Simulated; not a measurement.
# Simulated STM of Cr(100)-(2x1) missing row, part 2 of 4

What would an STM show on Cr(100)-(2x1) missing row at several biases?

Plane-wave DFT, PBE-D3(BJ), built-in PAW (the session's first sound run).

So far, work function, upper face (eV): step 2 (relaxation) 3.76.

### Step 3. Images and spectra

This step: plane-wave DFT, PBE-D3(BJ), built-in PAW; Tersoff-Hamann images.

In the Tersoff-Hamann model the current follows the density of the states between the Fermi level and the bias, at the tip's place. That density is a faint tail, so the mesh is dense, empty bands are added and converged tightly, and narrow windows give the spectrum.

Input file input.yaml:

```yaml
crystal:
  lattice:
    - [5.76, 0.0, 0.0]
    - [0.0, 2.88, 0.0]
    - [0.0, 0.0, 22.76]
  atoms:
    - { symbol: Cr, position: [0.0, 0.0, 0.3734622144], spin: 2.0 }
    - { symbol: Cr, position: [0.5, 0.0, 0.3734622144], spin: 2.0 }
    - { symbol: Cr, position: [0.25, 0.5, 0.4367311072], spin: -2.0 }
    - { symbol: Cr, position: [0.75, 0.5, 0.4367311072], spin: -2.0 }
    - { symbol: Cr, position: [0.0, 0.0, 0.5003804002], spin: 2.0 }
    - { symbol: Cr, position: [0.5, 0.0, 0.5012327785], spin: 2.0 }
    - { symbol: Cr, position: [0.2486368511, 0.5, 0.5627226028], spin: -2.0 }
    - { symbol: Cr, position: [0.7513631489, 0.5, 0.5627226028], spin: -2.0 }
    - { symbol: Cr, position: [0.0, 0.0, 0.6205369369], spin: 2.0 }
magnetization:
  spin_polarized: true
kpoints:
  mp_grid: { grid: [10, 20, 1] }
hamiltonian:
  xc: pbe
  dispersion: d3bj
scf:
  occupations: { method: fermi_dirac, width: 0.05 }
  convergence: { dr2_threshold: 1.0e-09 }
  n_extra_bands: 20
efield:
  axis: 3
  dipole_correction: true
  ramp_position: 0.97
  ramp_width: 0.06
output:
  band_densities:
    - { e_range: [-0.2, 0] }
    - { e_range: [-0.7, 0] }
    - { e_range: [-1.5, 0] }
    - { e_range: [0, 0.2] }
    - { e_range: [0, 0.7] }
    - { e_range: [0, 1.5] }
    - { e_range: [-2.0, -1.8] }
    - { e_range: [-1.8, -1.6] }
    - { e_range: [-1.6, -1.4] }
    - { e_range: [-1.4, -1.2] }
    - { e_range: [-1.2, -1.0] }
    - { e_range: [-1.0, -0.8] }
    - { e_range: [-0.8, -0.6] }
    - { e_range: [-0.6, -0.4] }
    - { e_range: [-0.4, -0.2] }
    - { e_range: [0.2, 0.4] }
    - { e_range: [0.4, 0.6] }
    - { e_range: [0.6, 0.8] }
    - { e_range: [0.8, 1.0] }
    - { e_range: [1.0, 1.2] }
    - { e_range: [1.2, 1.4] }
    - { e_range: [1.4, 1.6] }
    - { e_range: [1.6, 1.8] }
    - { e_range: [1.8, 2.0] }
  band_residual_tolerance: 0.0001
  dos: { projected: true, e_range: [-5, 4] }
  write_potential: true
  write_density: true
  volumetric_format: npy
```

Command:

```console
$ dft run input.yaml --threads 4 --pin off --max-ram 6144MiB --backend cpu --events-out ev --progress --plain --runs-dir out
```

Numbers of over 12 decimals in the logs are rounded to 6 here.

The log of the run:

```text
Warning: the band count 83 (scf.n_extra_bands) hosts the net moment |M| = 2.0000 μB (N_el = 126) but caps the reachable moment at 2·n_bands − N_el = 40.0000 μB, below the 87 bands that the automatic rule leaves for it — a moment growing past the seed, or the majority channel's smearing tail, pins there with fewer empty majority states than that count leaves; raise or omit scf.n_extra_bands unless the cap is intended
[...]
Crystal: 9 atoms, lattice volume = 377.561 Å³
Basis set: ecut = 420 eV, 7387 PW (Γ)
Bands: 83, of which v1, the nominal top of the filled ones, is band 63 counted from 1 (62 counted from 0)
Symmetry: 4 space group operations
k-points: 66 of 200
[...]
Starting moments: Σ|m| = 18 μB on 9 of 9 sites
[...]
SCF iter   1: F=—  HF=-30414.599267 eV  |F-HF|=—  |Δ(HF+E_count)|=         —  Δρ=6.71e-2 (↑6.60e-2 ↓6.71e-2)  dr2=6.25e1  dr2_m=4.56e0  M=2.320 μB ∫|m|=10.016 μB  β_m=1.00  ethr=3.10e-3  p=0.000 e·Å  D=3.94e-6 V/Å  ΔV_dip=-0.00 eV  dr2_dipole=7.68e-3  V_vac-E_F(+/−)=6.24/6.24 eV  ⟨swp⟩=9.4  Hψ=53016  notcnv=0  defer=1
[...]
SCF iter  19: F=-30395.810794 eV  HF=-30395.810794 eV  |F-HF|=2.98e-10  |Δ(HF+E_count)|=  5.97e-10  Δρ=1.76e-7 (↑1.76e-7 ↓1.17e-7)  dr2=2.86e-10  dr2_m=3.49e-11  M=4.141 μB ∫|m|=20.145 μB  ethr=1.00e-12  p=-0.005 e·Å  D=-2.44e-3 V/Å  ΔV_dip=0.06 eV  dr2_dipole=7.57e-12  V_vac-E_F(+/−)=3.75/3.70 eV  ⟨swp⟩=13.5  Hψ=41858  notcnv=0
SCF 1 converged in 19 iterations: F = -30395.810794 eV  dr2 = 2.86e-10
[...]
NSCF: frozen V_eff on 66 k-points
efield: sawtooth ramp at fractional position 0.9700 (kept from the solve that this one continues, or follows in the run), width 0.0600; the density the first Hamiltonian is built on has a dipole p = -0.005 e·Å; the dipole correction subtracts the counter field D = -2.44e-3 V/Å, which shifts the + side's vacuum level by +0.06 eV against the − side's; the planar-averaged density in the ramp window peaks in size at 1.1e-5 e/Å³
SCF converged after 19 iterations
Magnetization: 4.1413 μB (65.0707 up, 60.9293 down)
Absolute magnetization: 20.1445 μB (∫|ρ↑−ρ↓|, with the PAW one-centre terms)
[...]
Per-site moments (μB) at R_I (Å): [(2.661909, 1.028838), (2.678409, 1.028838), (-1.664064, 1.028838), (-1.664064, 1.028838), (1.345029, 1.021964), (1.521380, 1.021177), (-1.921022, 0.998226), (-1.921022, 0.998226), (2.390666, 0.998226)]
Free energy (F): -30395.810794 eV
[...]
Internal energy: -30395.753359 eV  (E = F + TS)
E sigma→0 (E₀):  -30395.782076 eV
Entropy (-TS):   -0.057435 eV (-6.382 meV/atom)
Fermi energy:    2.785624 eV
Dipole field:    D = -0.002433 V/Å  (p = -0.005076 e·Å, saw-weighted, corrected)
Work function:   Φ+ = 3.7523 eV   Φ− = 3.6969 eV
[...]
--- Band table (eV; the first three rows and the last of 132) ---
  k-point 0 ↑: bands = [... 59 lower, 1.9476, 1.9495, 1.9842, 2.2762, 2.5243, 2.6232, 2.7073, 2.7337, ... 16 higher]
  k-point 1 ↑: bands = [... 59 lower, 1.9422, 2.0636, 2.0967, 2.2854, 2.4289, 2.6213, 2.6859, 2.7475, ... 16 higher]
  k-point 2 ↑: bands = [... 59 lower, 2.0178, 2.1806, 2.1874, 2.2572, 2.3418, 2.5012, 2.7178, 2.7754, ... 16 higher]
  k-point 65 ↓: bands = [... 59 lower, 2.5023, 2.9127, 3.1323, 3.5470, 3.7906, 3.8133, 3.8463, 3.8896, ... 16 higher]
--- Band densities, each state counted as filled ---
  window                                       electrons  max residual (eV)  cut levels
  e_range: [-0.2, 0]                 0.625000 + 0.470000             2.9e-6           0
  e_range: [-0.7, 0]                 2.900000 + 2.350000             3.1e-6           0
  e_range: [-1.5, 0]                10.370000 + 8.645000             3.1e-6           0
  e_range: [0, 0.2]                  0.660000 + 0.765000             9.8e-6           0
  e_range: [0, 0.7]                  3.140000 + 2.310000             4.9e-5           0
  e_range: [0, 1.5]                10.290000 + 10.885000             4.4e-5           0
  e_range: [-2, -1.8]                2.300000 + 1.640000             2.4e-6           0
  e_range: [-1.8, -1.6]              1.665000 + 1.205000             2.3e-6           0
  e_range: [-1.6, -1.4]              1.825000 + 1.260000             2.1e-6           0
  e_range: [-1.4, -1.2]              1.680000 + 1.530000             1.9e-6           0
  e_range: [-1.2, -1]                1.765000 + 1.460000             1.9e-6           0
  e_range: [-1, -0.8]                2.290000 + 1.905000             3.1e-6           0
  e_range: [-0.8, -0.6]              1.500000 + 1.050000             2.3e-6           0
  e_range: [-0.6, -0.4]              0.890000 + 0.925000             3.1e-6           0
  e_range: [-0.4, -0.2]              0.745000 + 0.610000             3.0e-6           0
  e_range: [0.2, 0.4]                1.015000 + 0.510000             8.8e-6           0
  e_range: [0.4, 0.6]                1.130000 + 0.595000             4.9e-5           0
  e_range: [0.6, 0.8]                0.800000 + 0.905000             4.7e-5           0
  e_range: [0.8, 1]                  1.250000 + 1.360000             4.0e-5           0
  e_range: [1, 1.2]                  2.050000 + 2.730000             4.6e-5           0
  e_range: [1.2, 1.4]                2.345000 + 2.940000             3.3e-5           0
  e_range: [1.4, 1.6]                2.210000 + 2.455000             2.4e-5           0
  e_range: [1.6, 1.8]                1.870000 + 2.150000             5.3e-6           0
  e_range: [1.8, 2]                  1.175000 + 1.560000             4.6e-6           0
```

The job ended after 7.3 min (4 threads of Arm Neoverse V1, shared host; peak memory 4 GiB).

Numbers from this step:

* energy at zero smearing: -30395.7821 eV
* total moment: 4.141 μB
* work function, upper face: 3.752 eV
* work function, lower face: 3.697 eV
* dipole along the normal: -0.005076 e·Å
* decay constant at -0.2 V: 0.9649 Å⁻¹
* decay constant at -0.7 V: 0.9918 Å⁻¹
* decay constant at -1.5 V: 1.027 Å⁻¹
* decay constant at +0.2 V: 0.9973 Å⁻¹
* decay constant at +0.7 V: 1.013 Å⁻¹
* decay constant at +1.5 V: 0.9210 Å⁻¹
* step between the vacuum levels: 0.05538 eV

Tip height over the top atom over a1 and a2. Constant current at the density 4.091e-05 e/Å^3, sample bias +0.2 V, tip polarisation 0.4 along the up spin.

Values in Å, 12 rows by 16 columns, each cell a mean:
```
4.26 4.24 4.18 4.10 3.95 3.78 3.61 3.45 3.38 3.47 3.64 3.81 3.99 4.11 4.20 4.25
4.26 4.24 4.18 4.09 3.95 3.78 3.61 3.45 3.38 3.47 3.64 3.81 3.99 4.11 4.20 4.25
4.26 4.24 4.18 4.09 3.94 3.78 3.60 3.45 3.38 3.47 3.63 3.81 3.99 4.11 4.19 4.25
4.26 4.24 4.18 4.09 3.94 3.78 3.60 3.45 3.38 3.47 3.63 3.81 3.99 4.11 4.19 4.24
4.26 4.23 4.18 4.09 3.94 3.78 3.60 3.45 3.38 3.47 3.63 3.81 3.99 4.11 4.19 4.24
4.26 4.23 4.18 4.09 3.94 3.78 3.60 3.45 3.38 3.47 3.63 3.81 3.99 4.11 4.19 4.24
4.26 4.23 4.18 4.09 3.94 3.78 3.60 3.45 3.38 3.47 3.63 3.81 3.99 4.11 4.19 4.24
4.26 4.24 4.18 4.09 3.94 3.78 3.60 3.45 3.38 3.47 3.63 3.81 3.99 4.11 4.19 4.24
4.26 4.24 4.18 4.09 3.94 3.78 3.60 3.45 3.38 3.47 3.63 3.81 3.99 4.11 4.19 4.24
4.26 4.24 4.18 4.09 3.95 3.78 3.61 3.45 3.38 3.47 3.64 3.81 3.99 4.11 4.19 4.25
4.26 4.24 4.18 4.10 3.95 3.78 3.61 3.45 3.38 3.47 3.64 3.81 3.99 4.11 4.20 4.25
4.26 4.24 4.19 4.10 3.95 3.79 3.61 3.45 3.38 3.47 3.64 3.81 3.99 4.11 4.20 4.25
```
Columns: a1 from 0 to 0.95; rows upwards: a2 from 0 to 0.95.

Tip height over the top atom over a1 and a2. Constant current at the density 1.475e-03 e/Å^3, sample bias +0.7 V.

Values in Å, 12 rows by 16 columns, each cell a mean:
```
2.87 2.84 2.76 2.62 2.39 2.14 1.87 1.62 1.52 1.66 1.91 2.19 2.47 2.65 2.77 2.85
2.86 2.83 2.74 2.61 2.39 2.14 1.87 1.64 1.54 1.67 1.92 2.19 2.46 2.64 2.76 2.84
2.84 2.81 2.73 2.60 2.38 2.14 1.88 1.65 1.56 1.69 1.92 2.18 2.45 2.62 2.75 2.82
2.82 2.79 2.71 2.58 2.37 2.14 1.89 1.67 1.58 1.70 1.93 2.18 2.43 2.60 2.72 2.80
2.81 2.77 2.69 2.57 2.36 2.13 1.89 1.68 1.59 1.71 1.93 2.17 2.42 2.59 2.71 2.78
2.80 2.76 2.69 2.56 2.35 2.13 1.89 1.69 1.60 1.72 1.93 2.17 2.42 2.58 2.70 2.77
2.80 2.77 2.69 2.56 2.36 2.13 1.89 1.68 1.60 1.72 1.93 2.17 2.42 2.59 2.71 2.78
2.81 2.78 2.70 2.57 2.36 2.13 1.89 1.67 1.59 1.71 1.93 2.18 2.43 2.60 2.72 2.79
2.83 2.80 2.72 2.59 2.37 2.14 1.88 1.66 1.57 1.69 1.92 2.18 2.44 2.61 2.74 2.81
2.86 2.82 2.74 2.61 2.38 2.14 1.87 1.64 1.55 1.68 1.92 2.18 2.45 2.63 2.76 2.83
2.87 2.83 2.75 2.62 2.39 2.14 1.87 1.63 1.53 1.66 1.91 2.19 2.46 2.64 2.77 2.85
2.88 2.84 2.76 2.62 2.40 2.14 1.86 1.62 1.52 1.66 1.91 2.19 2.47 2.65 2.78 2.85
```
Columns: a1 from 0 to 0.95; rows upwards: a2 from 0 to 0.95.

Tip height over the top atom over a1 and a2. Constant current at the density 2.332e-04 e/Å^3, sample bias +1.5 V.

Values in Å, 12 rows by 16 columns, each cell a mean:
```
4.26 4.23 4.18 4.10 3.96 3.81 3.64 3.50 3.44 3.52 3.67 3.83 4.00 4.11 4.19 4.24
4.25 4.23 4.18 4.10 3.96 3.81 3.64 3.50 3.44 3.52 3.67 3.83 4.00 4.11 4.19 4.24
4.25 4.23 4.18 4.09 3.95 3.80 3.64 3.49 3.44 3.52 3.67 3.83 4.00 4.11 4.19 4.24
4.25 4.23 4.18 4.09 3.95 3.80 3.64 3.49 3.43 3.52 3.66 3.83 4.00 4.11 4.19 4.24
4.25 4.23 4.18 4.09 3.95 3.80 3.64 3.49 3.43 3.51 3.66 3.83 4.00 4.11 4.19 4.24
4.25 4.23 4.17 4.09 3.95 3.80 3.63 3.49 3.43 3.51 3.66 3.83 4.00 4.11 4.19 4.23
4.25 4.23 4.18 4.09 3.95 3.80 3.64 3.49 3.43 3.51 3.66 3.83 4.00 4.11 4.19 4.23
4.25 4.23 4.18 4.09 3.95 3.80 3.64 3.49 3.43 3.51 3.66 3.83 4.00 4.11 4.19 4.24
4.25 4.23 4.18 4.09 3.95 3.80 3.64 3.49 3.44 3.52 3.67 3.83 4.00 4.11 4.19 4.24
4.25 4.23 4.18 4.10 3.96 3.80 3.64 3.49 3.44 3.52 3.67 3.83 4.00 4.11 4.19 4.24
4.26 4.23 4.18 4.10 3.96 3.81 3.64 3.50 3.44 3.52 3.67 3.83 4.00 4.11 4.19 4.24
4.26 4.23 4.18 4.10 3.96 3.81 3.64 3.50 3.44 3.52 3.67 3.83 4.00 4.11 4.19 4.24
```
Columns: a1 from 0 to 0.95; rows upwards: a2 from 0 to 0.95.

Tip height over the top atom over a1 and a2. Constant current at the density 4.415e-05 e/Å^3, sample bias -0.7 V.

Ten even steps from '0' (3.54 Å) to '9' (4.23 Å):
```
99987643100013467899
99987643100013467899
99987643100013467899
99987643100013467899
99987643100013467899
99987643100013467899
99987643100013467899
99987643100013467899
99987643100013467899
99987643100013467899
99987643100013467899
99987643100013467899
99987643100013467899
99987643100013467899
99987643100013467899
99987643100013467899
99987643100013467899
99987643100013467899
99987643100013467899
99987643100013467899
```
Columns: a1 from 0 to 0.95; rows upwards: a2 from 0 to 0.95.

Density over a1 and a2. Constant height 4 Å over the top atom, sample bias -0.7 V, tip polarisation 0.4 along the up spin.

Ten even steps from '0' (2.41 × 1e-5 e/Å³) to '9' (9.05 × 1e-5 e/Å³):
```
99875421000001245789
99875421000001245789
99875421000001245789
99875421000001245789
99875421000001245789
99875421000001245789
99875421000001245789
99875421000001245789
99875421000001245789
99875421000001245789
99875421000001245789
99875421000001245789
99875421000001245789
99875421000001245789
99875421000001245789
99875421000001245789
99875421000001245789
99875421000001245789
99875421000001245789
99875421000001245789
```
Columns: a1 from 0 to 0.95; rows upwards: a2 from 0 to 0.95.

Table of local density of states 4 A over the top atom by energy, zero at the Fermi level; values in e/(Å³ eV):

```csv
energy (eV),mean over the cell,over Cr (atom 9)
-1.90,6.5e-6,7.1e-6
-1.70,9.8e-6,1.0e-5
-1.50,9.2e-6,1.1e-5
-1.30,1.1e-5,1.5e-5
-1.10,9.6e-6,1.6e-5
-0.90,3.4e-5,5.6e-5
-0.70,2.1e-5,3.3e-5
-0.50,1.3e-5,1.9e-5
-0.30,2.6e-5,3.8e-5
-0.10,1.7e-4,2.9e-4
0.10,1.5e-4,2.7e-4
0.30,9.4e-5,1.6e-4
0.50,1.1e-4,1.7e-4
0.70,7.7e-5,1.4e-4
0.90,1.2e-4,2.2e-4
1.10,1.8e-4,2.6e-4
1.30,2.0e-4,3.2e-4
1.50,7.3e-4,0.00116
1.70,2.6e-4,4.0e-4
1.90,1.4e-4,1.8e-4
```

Spin polarisation of the vacuum states at 4 A against energy, zero at the Fermi level:

```csv
energy (eV),mean over the cell,over Cr (atom 9)
-1.90,0.283,0.358
-1.70,-0.154,0.158
-1.50,0.838,0.914
-1.30,0.877,0.884
-1.10,0.695,0.726
-0.90,0.663,0.726
-0.70,0.0730,0.122
-0.50,-0.599,-0.599
-0.30,-0.167,-0.0816
-0.10,0.810,0.862
0.10,0.805,0.872
0.30,0.771,0.843
0.50,0.783,0.816
0.70,0.402,0.479
0.90,0.0717,0.0942
1.10,-0.499,-0.510
1.30,-0.795,-0.822
1.50,-0.890,-0.905
1.70,-0.435,-0.540
1.90,-0.621,-0.642
```

States from 0 to 1.5 eV. Planar mean of the window's density against height over the top atom:

```csv
height over the top atom (Å),planar mean of the window's density (e/Å³)
1.50,0.0183
1.75,0.0125
2.00,0.00826
2.25,0.00540
2.50,0.00350
2.75,0.00225
3.00,0.00144
3.25,9.2e-4
3.50,5.8e-4
3.75,3.7e-4
4.00,2.3e-4
4.25,1.5e-4
4.50,9.2e-5
4.75,5.8e-5
5.00,3.6e-5
5.25,2.3e-5
5.50,1.4e-5
5.75,9.0e-6
6.00,5.6e-6
6.25,3.6e-6
6.50,2.2e-6
6.75,1.4e-6
7.00,9.0e-7
```

Projected DOS per atom over height of the atomic layer and energy from the Fermi level. Layers: Cr2 Cr2 Cr2 Cr2 Cr from below.

Ten even steps from '_' (0.13 states/eV) to '@' (3.35 states/eV), each cell a mean:
```
======++++
++##%%##@@
##@@@@####
====--==::
--....::..
::......::
::__....--
::....::::
==----==++
%%++==++++
++==--==##
========**
++++++**##
==++++++==
====----..
::==--::::
::--==::..
..--==::..
__::::..__
__________
__________
__________
```
Columns: height of the atomic layer (Å) from 8.5 to 14.1 (not evenly spaced); rows upwards: energy from the Fermi level (eV) from -4.97 to 1.96.

Site moment by atom:

```csv
atom,site moment (μB)
Cr1,2.66
Cr2,2.68
Cr3,-1.66
Cr4,-1.66
Cr5,1.35
Cr6,1.52
Cr7,-1.92
Cr8,-1.92
Cr9,2.39
```

Spin density in the ca plane at fractional y = 0.000, with atoms of Cr within 0.2 Å of it.

Ten even steps from '0' (0.0 e/Å³) to '9' (3.7 e/Å³), each cell a mean:
```
00000000000001463000002310000255100000000000
00000000000000111000000000000011000000000000
00000000000000000000000000000000000000000000
00000000000000000000000000000000000000000000
00000000000000000000000000000000000000000000
00000000000000111000000000000000000000000000
00000000000001473000002420000000000000000000
00000000000001595100003520000000000000000000
00000000000000232000001210000000000000000000
00000000000000000000000000000000000000000000
00000000000000000000000000000000000000000000
00000000000000000000000000000000000000000000
00000000000000000000000000000000000000000000
00000000000000232000001110000133100000000000
00000000000001595100003520000287200000000000
```
Columns run along c (16.0 Å, from fractional 0.14 to 0.84 of the cell), rows up along a (5.8 Å). Atoms in or near the plane, at fractional coordinates: Cr at (0.37, 0.00), Cr at (0.37, 0.50), Cr at (0.50, 0.00), Cr at (0.50, 0.50), Cr at (0.62, 0.00).

Band density in the ca plane at fractional y = 0.000, with atoms of Cr within 0.2 Å of it.

Ten steps, logarithmic in the rise over the least value, from '0' (0.00 Å⁻³) to '9' (0.18 Å⁻³), each cell a mean:
```
00000000012346798511246764324788654321000000
00000000011233564211123532222244333211000000
00000000001223343211112211122222222110000000
00000000001122333221112211122222111100000000
00000000001123333211112222211111111000000000
00000000001223564211124432211111110000000000
00000000001235787411246764221111100000000000
00000000001235898511247874221111100000000000
00000000001234676311135653211111100000000000
00000000001123453211122322211111110000000000
00000000001122333221112211221121111100000000
00000000001122333221112211122222222110000000
00000000001223453211113321222232232211000000
00000000011244686311235643223566444321000000
00000000012357899621357875325899764321000000
```
Columns run along c (16.0 Å, from fractional 0.14 to 0.84 of the cell), rows up along a (5.8 Å). Atoms in or near the plane, at fractional coordinates: Cr at (0.37, 0.00), Cr at (0.37, 0.50), Cr at (0.50, 0.00), Cr at (0.50, 0.50), Cr at (0.62, 0.00).

Band density in the ca plane at fractional y = 0.000, with atoms of Cr within 0.2 Å of it.

Ten steps, logarithmic in the rise over the least value, from '0' (0.00 Å⁻³) to '9' (0.76 Å⁻³), each cell a mean:
```
00000000001235797411247863213688532100000000
00000000001123564211234443212344321100000000
00000000000122332211122222222222211000000000
00000000000112222211111122222221110000000000
00000000000122332211111222222211100000000000
00000000000123565311124443322111000000000000
00000000000125797421147874322110000000000000
00000000001135898421148974321110000000000000
00000000000124676321136664322110000000000000
00000000000123443211122233322111000000000000
00000000000112222211111122222211100000000000
00000000000112232211112222222222111000000000
00000000001123343211123332222333221100000000
00000000001234676311236653212566432100000000
00000000001236898521248974213799632100000000
```
Columns run along c (16.0 Å, from fractional 0.14 to 0.84 of the cell), rows up along a (5.8 Å). Atoms in or near the plane, at fractional coordinates: Cr at (0.37, 0.00), Cr at (0.37, 0.50), Cr at (0.50, 0.00), Cr at (0.50, 0.50), Cr at (0.62, 0.00).

By hand: a state at energy E under a flat barrier decays with κ = 0.512 √(barrier in eV) Å⁻¹. For the window at +0.2 V the mean barrier is 3.75 − (+0.10) = 3.65 eV, so κ = 0.98 Å⁻¹ for states at the zone centre; the fit gives 1.00 Å⁻¹. The two agree.

Over the biases and setpoints the corrugation runs from 0.67 to 1.4 Å.

(Part 2 of 4 ends here.)

[Logs are printed without paths, hosts, clocks, repeated set-up lines and the standing remarks that a program may print on its own settings, such as how far it seeks lower states.]

[Hosts, paths, dates, database ids (printed as entryN), source tags and the programs' standing remarks are cut or masked in the printed files.]
